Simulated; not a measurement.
# GaSe (GaSe-type monolayer): the HSE06 gap against the k mesh of the hybrid

Aim: see how gap, energy and time of GaSe (GaSe-type monolayer) follow the k mesh of the hybrid.

Calculated with the unnamed code; DFT, HSE06, plane waves, PAW.

### 1. The starting structure

The cell holds 4 atoms: 2 Ga and 2 Se. Its edges and angles: a = 3.817 Å, b = 3.817 Å, c = 32.634 Å, α = 90.0°, β = 90.0°, γ = 120.0°. Vacuum lies along c.

Structure file:

```cif
data_structure
_symmetry_space_group_name_H-M 'P 1'
_symmetry_Int_Tables_number 1
_cell_length_a 3.8169
_cell_length_b 3.8169
_cell_length_c 32.6337
_cell_angle_alpha 90.000
_cell_angle_beta 90.000
_cell_angle_gamma 120.000
_cell_volume 411.73
loop_
_atom_site_label
_atom_site_type_symbol
_atom_site_fract_x
_atom_site_fract_y
_atom_site_fract_z
_atom_site_occupancy
Ga1 Ga 0.33333 0.66667 0.37489 1
Ga2 Ga 0.33333 0.66667 0.29925 1
Se3 Se 0.66667 0.33333 0.41077 1
Se4 Se 0.66667 0.33333 0.26338 1
```

The structure was relaxed with PBE. The runs that relaxed it are not among those shown. The default PAW set here is soft_2. Its files were made with PBE. The Coulomb interaction is cut off across the vacuum.

### 2. k mesh of the hybrid: 3×3×1

File input.yaml:

```yaml
crystal:
  lattice:
    - [3.8168664122, 0.0, 0.0]
    - [-1.9084332061, 3.3055032758, 0.0]
    - [0.0, 0.0, 32.6337119992]
  atoms:
    - { symbol: Ga, position: [0.3333333333, 0.6666666667, 0.3748946219] }
    - { symbol: Ga, position: [0.3333333333, 0.6666666667, 0.2992548589] }
    - { symbol: Se, position: [0.6666666667, 0.3333333333, 0.4107674101] }
    - { symbol: Se, position: [0.6666666667, 0.3333333333, 0.2633820707] }
  periodic: [true, true, false]
kpoints:
  mp_grid: { grid: [3, 3, 1] }
  band_path:
    path:
      - [0.0, 0.0, 0.0]
      - [0.5, 0.0, 0.0]
      - [0.3333333333, 0.3333333333, 0.0]
      - [0.0833333333, 0.0833333333, 0.0]
    npoints: 1
hamiltonian:
  xc: hse06
scf:
  occupations: { method: fixed }
  n_extra_bands: 5
output:
  eigenvalues: true
```

The run is started by

```sh
dft run input.yaml --threads 2 --pin off --max-ram 92160MiB --backend cuda --events-out ev --progress --plain --runs-dir out --devices 1 --max-vram 13GiB  # rebuilt from the run's record
```

Numbers of over 12 decimals in the logs are rounded to 6 here.

What it wrote:

```text
scf.n_extra_bands = 5 over 29 filled bands (N_el = 58.0): the run solves 34 bands
exact exchange: scf.exx.singularity resolves to wigner_seitz, which cuts the screened interaction at the faces of the exchange supercell's Wigner-Seitz cell, so that each pair interacts once, at the shortest of its separations (the periodic images that this leaves out come, for a point-like exchange hole, to about 0.001 eV on a filled level). The cut falls within the interaction's reach, and what an exchange supercel [...]
GPUs: using 1 of 1 available (devices: 1).
Engine: dft, x86_64-unknown-linux-gnu
Pseudopotentials: kind: paw
Pseudopotential: Ga, paw, valence charge 13, recommended cutoff 420 eV (normal), Ga.paw
Pseudopotential: Se, paw, valence charge 16, recommended cutoff 420 eV (normal), Se.paw
Functional definition: HSE06
  parameter a = 0.25
  parameter omega = 0.11/bohr
  exchange = pbe_x - a*pbe_x_sr(omega) + a*exact_x_sr(omega)
  correlation = pbe_c
davidson cushion auto → on  (no smearing: the cushion is to keep the highest requested band from converging to the state above it; pin scf.eigensolver.cushion to override)
device memory: the entry about to start is reckoned to put 2.6 GiB on a device that reports 64.1 GiB free (of which the cap on the GPU budget leaves the run 13.0 GiB)
GPU FFT provider: cuFFT
GPU libraries: cuBLAS 13.8.2, cuFFT 12.4.0, cuSOLVER 12.3.4
Crystal: 4 atoms, lattice volume = 411.729 Å³
Basis set: ecut = 420 eV, 8029 PW (Γ)
Bands: 34, of which v1, the nominal top of the filled ones, is band 29 counted from 1 (28 counted from 0)
Symmetry: 12 space group operations
Space group: P-6m2 (ITA 187), of the structure as read, at distance tolerance 7.4e-5 Å
k-points: 3 of 9 (time reversal used)
Non-local potential: Ga, projectors of the file, l = 0: 2, l = 1: 2, l = 2: 3, l = 3: 1
Non-local potential: Se, projectors of the file, l = 0: 2, l = 1: 2, l = 2: 3, l = 3: 1
PAW form: soft (Blöchl's): semilocal exchange-correlation on the pseudo side does not see the compensation charge
PAW frozen core: Ga, regenerated for the run's functional, and the local potential with it (the file was generated under x = pbe(κ = 0.804, μ = 0.219515), c = pbe(β = 0.066725))
PAW frozen core: Se, regenerated for the run's functional, and the local potential with it (the file was generated under x = pbe(κ = 0.804, μ = 0.219515), c = pbe(β = 0.066725))
PAW one-centre angular grid: Ga, 590 points (default); XC on 64 Gauss nodes
PAW one-centre angular grid: Se, 590 points (default); XC on 64 Gauss nodes
Initial density: superposition of atomic densities (neutral atoms: chi_scale 0, normalization atom), corrected by the library's trained network
Initial wavefunctions: pseudopotential atomic-orbital guess
GPU buffer pool allocated for 164025 grid points (all kernels)
GPU transforms: local potential and band sums: pruned to the plane-wave sphere, on 25×25×225
Functional: x = pbe(κ = 0.804, μ = 0.219515), c = pbe(β = 0.066725), warm-up for x = pbe(κ = 0.804, μ = 0.219515) + 0.25 (exact − pbe) at short range (hse, ω = 0.207870 Å⁻¹), c = pbe(β = 0.066725); HSE06 as pw.x's `hse` composes it (authors' and Libxc's form: `xc: wpbeh`)
SCF iter   1: F=—  HF=-18506.137850 eV  |F-HF|=—  |Δ(HF+E_count)|=         —  Δρ=1.17e-3  dr2=8.87e-3  ethr=1.77e-3  ⟨swp⟩=12.0  Hψ=452  notcnv=0
preconditioner: auto → none  [insulator: Δε(μ)=1.904 eV  Ē_g=13.911 eV  n_scr=50 (ndim 8)  ℏωp=11.3 eV  f_vac=0.743]
SCF iter   2: F=—  HF=-18506.139213 eV  |F-HF|=—  |Δ(HF+E_count)|=   1.36e-3  Δρ=5.53e-4  dr2=6.15e-3  ethr=1.53e-5  ⟨swp⟩=6.3  Hψ=337  notcnv=0  defer=1
SCF iter   3: F=—  HF=-18506.138680 eV  |F-HF|=—  |Δ(HF+E_count)|=   5.33e-4  Δρ=3.89e-4  dr2=2.17e-3  ethr=1.06e-5  ⟨swp⟩=4.7  Hψ=272  notcnv=0  defer=1
SCF iter   4: F=—  HF=-18506.138564 eV  |F-HF|=—  |Δ(HF+E_count)|=   1.16e-4  Δρ=1.96e-4  dr2=4.37e-4  ethr=3.74e-6  ⟨swp⟩=3.7  Hψ=240  notcnv=0  defer=1
[...]
SCF iter   4: F=—  HF=-18510.236369 eV  |F-HF|=—  |Δ(HF+E_count)|=   1.84e-2  Δρ=1.30e-3  dr2=3.21e-3  ethr=2.49e-7  ⟨swp⟩=6.0  Hψ=457  notcnv=0
SCF iter   5: F=—  HF=-18510.235753 eV  |F-HF|=—  |Δ(HF+E_count)|=   6.15e-4  Δρ=6.66e-4  dr2=8.65e-4  ethr=2.49e-7  ⟨swp⟩=4.0  Hψ=333  notcnv=0
SCF iter   6: F=—  HF=-18510.235513 eV  |F-HF|=—  |Δ(HF+E_count)|=   2.40e-4  Δρ=1.38e-4  dr2=9.64e-5  ethr=2.49e-7  ⟨swp⟩=4.0  Hψ=338  notcnv=0
SCF iter   7: F=—  HF=-18510.236030 eV  |F-HF|=—  |Δ(HF+E_count)|=   5.17e-4  Δρ=1.05e-4  dr2=1.70e-4  ethr=4.86e-8  ⟨swp⟩=5.7  Hψ=359  notcnv=0
SCF iter   8: F=-18510.235989 eV  HF=-18510.235991 eV  |F-HF|=1.53e-6  |Δ(HF+E_count)|=   3.94e-5  Δρ=1.29e-5  dr2=4.31e-6  ethr=4.86e-8  ⟨swp⟩=4.3  Hψ=315  notcnv=0
SCF 2 stopped early in 8 iterations: F = -18510.235989 eV  dr2 = 4.31e-6
  greatest PAW one-centre occupation: 1.000 electrons in one spin orbital (limit 2), on the Se atom at site 2 (counted from 0), in its partial waves of l = 2
hybrid outer 1: dexx = +2.243e-2 eV, tail = 1.62e-4 eV
GPU FFT provider: cuFFT
GPU libraries: cuBLAS 13.8.2, cuFFT 12.4.0, cuSOLVER 12.3.4
GPU buffer pool allocated for 164025 grid points (all kernels)
GPU transforms: local potential and band sums: pruned to the plane-wave sphere, on 25×25×225
Exchange kernel: α = 0.2500, screened, ω = 0.2079 Å⁻¹, Wigner–Seitz truncation, v(0) = 975.3296 eV·Å³, q-mesh 3×3×1, nearest image of the exchange supercell L = 11.45 Å, pair-density grid 24×24×225, without the augmentation charges, whose exchange is taken in its separable form by FFT convolution over the k-point mesh (the finest that the files' search goes to), smooth part of the exact exchange by density-matrix convolution in up to 2.98 GiB of GPU memory as planned if the GPU has room (build and FFT work areas not counted)
Frozen-core exchange: fock
SCF iter   1: F=—  HF=-18510.236051 eV  |F-HF|=—  |Δ(HF+E_count)|=         —  Δρ=3.80e-5  dr2=1.72e-5  ethr=1.40e-6  ⟨swp⟩=2.7  Hψ=229  notcnv=0
preconditioner: auto → none  [insulator: Δε(μ)=2.773 eV  Ē_g=16.386 eV  n_scr=50 (ndim 8)  ℏωp=11.3 eV  f_vac=0.744]
iter 2 solved again at ethr=1.23e-9 eV; its pass at ethr=2.31e-8 eV (dr2=7.12e-7 eV) is discarded
SCF iter   2: F=—  HF=-18510.236052 eV  |F-HF|=—  |Δ(HF+E_count)|=   5.16e-7  Δρ=1.63e-5  dr2=1.15e-6  ethr=1.23e-9  ⟨swp⟩=2.3  Hψ=589  notcnv=0
SCF iter   3: F=—  HF=-18510.236054 eV  |F-HF|=—  |Δ(HF+E_count)|=   1.92e-6  Δρ=6.34e-6  dr2=2.34e-7  ethr=1.23e-9  ⟨swp⟩=4.3  Hψ=375  notcnv=0
SCF iter   4: F=-18510.236054 eV  HF=-18510.236054 eV  |F-HF|=1.88e-8  |Δ(HF+E_count)|=   6.92e-8  Δρ=1.11e-6  dr2=1.95e-8  ethr=2.61e-10  ⟨swp⟩=3.0  Hψ=255  notcnv=0
SCF 3 converged in 4 iterations: F = -18510.236054 eV  dr2 = 1.95e-8
hybrid outer 2: dexx = +2.388e-6 eV, tail = 1.69e-7 eV, Δε = 5.09e-3 eV (about 2.69e-4 eV left of the loop's levels)
device memory: the entry about to start is reckoned to put 1.5 GiB on a device that reports 60.1 GiB free (of which the cap on the GPU budget leaves the run 13.0 GiB)
NSCF: frozen V_eff on 4 k-points
hybrid SCF converged: 2 outer / 12 inner (+5 warm-up), last move |dexx| = 2.39e-6 eV, tail = 1.69e-7 eV
Stability not checked: this state was not tested for a lower state beside it, because the functional holds exact exchange (a hybrid, or Hartree-Fock), whose exchange loop this test does not read (fock_operator; see scf.lower_state_search)
Free energy (F): -18510.236054 eV
Frozen-core exchange: fock
Harris-Foulkes:  -18510.236054 eV  (|F-HF|=1.88e-8)
Internal energy: -18510.236054 eV  (E = F + TS)
E sigma→0 (E₀):  -18510.236054 eV
Fermi energy:    -6.339252 eV
--- Per-component energies (eV) ---
  E_band       = -1809.053029
  E_kinetic    = 464.178555
  E_local      = -150073.038838  (includes V_loc(G=0)·N_el)
  E_nonlocal   = -340.248953
  E_hartree    = 74505.054539
  E_xc         = -277.227552
  E_vxc        = -248.576225  (∫ρ·V_xc dr)
  E_exx        = -232.595606  (= α·E_x^exact, valence–valence)
  E_paw        = -7639.952824  (= ΣΔE_a)
  E_vpaw       = -156.282724  (= ΣTr[D̂ρ^β])
  E_aug_tail   = -0.001389  (compensation charges beyond the density's cutoff)
  E_ewald      = 65085.513482
  E_core_change = -1.917467  (= ΣΔE_core)
  E_smearing   = -0.000000  (= −TS)
  E_closure    = 0.000000  (closes the sum)
  Σ components = -18510.236054   (vs F -18510.236054, Δ=-7.28e-12)
--- Band table (eV) ---
  k-point 0: bands = [... 25 lower, -7.0362, -6.9002, -6.9002, -6.3393, -3.5656, -2.5705, -0.7280, -0.7280, ... 1 higher]
  k-point 1: bands = [... 25 lower, -8.4274, -8.1212, -7.8834, -6.8821, -3.1094, -2.7989, -0.6342, -0.5243, ... 1 higher]
  k-point 2: bands = [... 25 lower, -9.9546, -8.5911, -7.9351, -7.8389, -3.0041, -2.1133, -0.8087, 0.1388, ... 1 higher]
  the weakly bound empty levels are not read free of the cell's end (exact_exchange)
```

Elapsed: 18 s, on 1 × NVIDIA H100 80GB HBM3 (shared by 6 runs) with 2 threads of AMD EPYC 7R13 (Zen 3), shared host; peak memory 1.5 GiB.

In the SCF lines HF is the Harris–Foulkes energy and dr2 the Hartree energy of the density residual, in eV; the loop may stop once dr2 is under the threshold and the program's other checks hold. Hψ counts applications of the Hamiltonian.

This step gave:

| Property | Result |
| --- | --- |
| gap | 2.700 eV |
| valence top at | k = (0.083, 0.083, 0.000) |
| conduction bottom at | Γ |
| least direct gap | 2.774 eV |
| exact-exchange fraction | 0.25 |

The gap is indirect, with the least direct gap 0.07 eV higher.

### 3. k mesh of the hybrid: 6×6×1

Changes to input.yaml since step 2:

```diff
@@ -12,3 +12,3 @@
 kpoints:
-  mp_grid: { grid: [3, 3, 1] }
+  mp_grid: { grid: [6, 6, 1] }
   band_path:
```

What it wrote:

```text
[...]
GPUs: using 1 of 1 available (devices: 1).
[...]
GPU FFT provider: cuFFT
GPU libraries: cuBLAS 13.8.2, cuFFT 12.4.0, cuSOLVER 12.3.4
Crystal: 4 atoms, lattice volume = 411.729 Å³
Basis set: ecut = 420 eV, 8029 PW (Γ)
Bands: 34, of which v1, the nominal top of the filled ones, is band 29 counted from 1 (28 counted from 0)
[... 1 set-up line as in the run before ...]
[...]
k-points: 7 of 36 (time reversal used)
[...]
k-point 0: bands = [... 25 lower, -7.0757, -6.9419, -6.9419, -6.4346, -3.6721, -2.6707, -0.7715, -0.7715, ... 1 higher]
  k-point 1: bands = [... 25 lower, -8.3177, -7.4966, -7.3182, -6.3733, -2.5604, -2.2585, -0.8618, -0.3437, ... 1 higher]
  k-point 2: bands = [... 25 lower, -8.5125, -8.1677, -7.9331, -6.9513, -3.1911, -2.8794, -0.6971, -0.5864, ... 1 higher]
  k-point 6: bands = [... 25 lower, -10.0454, -8.6640, -7.9863, -7.9235, -3.0718, -2.1630, -0.8639, 0.0852, ... 1 higher]
  the weakly bound empty levels are not read free of the cell's end (exact_exchange)
[key lines of the parts left out:]
Free energy (F): -18510.633756 eV
Fermi energy:    -6.373273 eV
```

Run time: 29 s. Hardware: 1 × NVIDIA H100 80GB HBM3 (shared by 6 runs) with 2 threads; peak memory 1.9 GiB.

Numbers from this step:

```yaml
gap: 2.679 eV
valence_top_at: k = (0.083, 0.083, 0.000)
conduction_bottom_at: Γ
least_direct_gap: 2.763 eV
```

The gap is 2.679 eV, −0.021 eV from the run before at this level.

### 4. The series

Differences are against the last row; a negative gap means that bands overlap, and a run with a band path holds that path's time. Times are wall times on 1 × NVIDIA H100 80GB HBM3 (shared by 6 runs) with 2 threads of AMD EPYC 7R13 (Zen 3), shared host, good to a factor of about two.

| k mesh of the hybrid | gap (eV) | direct gap (eV) | gap error (eV) | energy error (meV/atom) | irreducible k | time |
| --- | --- | --- | --- | --- | --- | --- |
| 3×3×1 | 2.700 | 2.774 | +0.021 | +99.4 | 3 | 18 s |
| 6×6×1 | 2.679 | 2.763 | +0.000 | +0.0 | 7 | 29 s |

### 5. What came out

```
3×3×1 : 2.700 eV
6×6×1 : 2.679 eV
```

What this shows: The gap holds to 0.02 eV from 6×6×1 on, the last run itself, so the series does not show convergence. At 3×3×1 the gap is off by +0.021 eV and the energy by +99 meV/atom. The gap is read over the mesh and added points near the edges, so meshes differ mainly through the density and, for a hybrid, the exchange operator.

[Paths, hosts, dates, memory and timing lines, banners, echoed tables and standing remarks are left out of the program output.]

[Logs are printed without paths, hosts, clocks, repeated set-up lines and the standing remarks that a program may print on its own settings, such as how far it seeks lower states.]

[Runs of the session that timed out or met a known fault of the program may be left out.]

[Cells called generated may have been cut or substituted from an entry of the Crystallography Open Database or the Materials Project.]

[Hosts, paths, dates, database ids (printed as entryN), source tags and the programs' standing remarks are cut or masked in the printed files.]
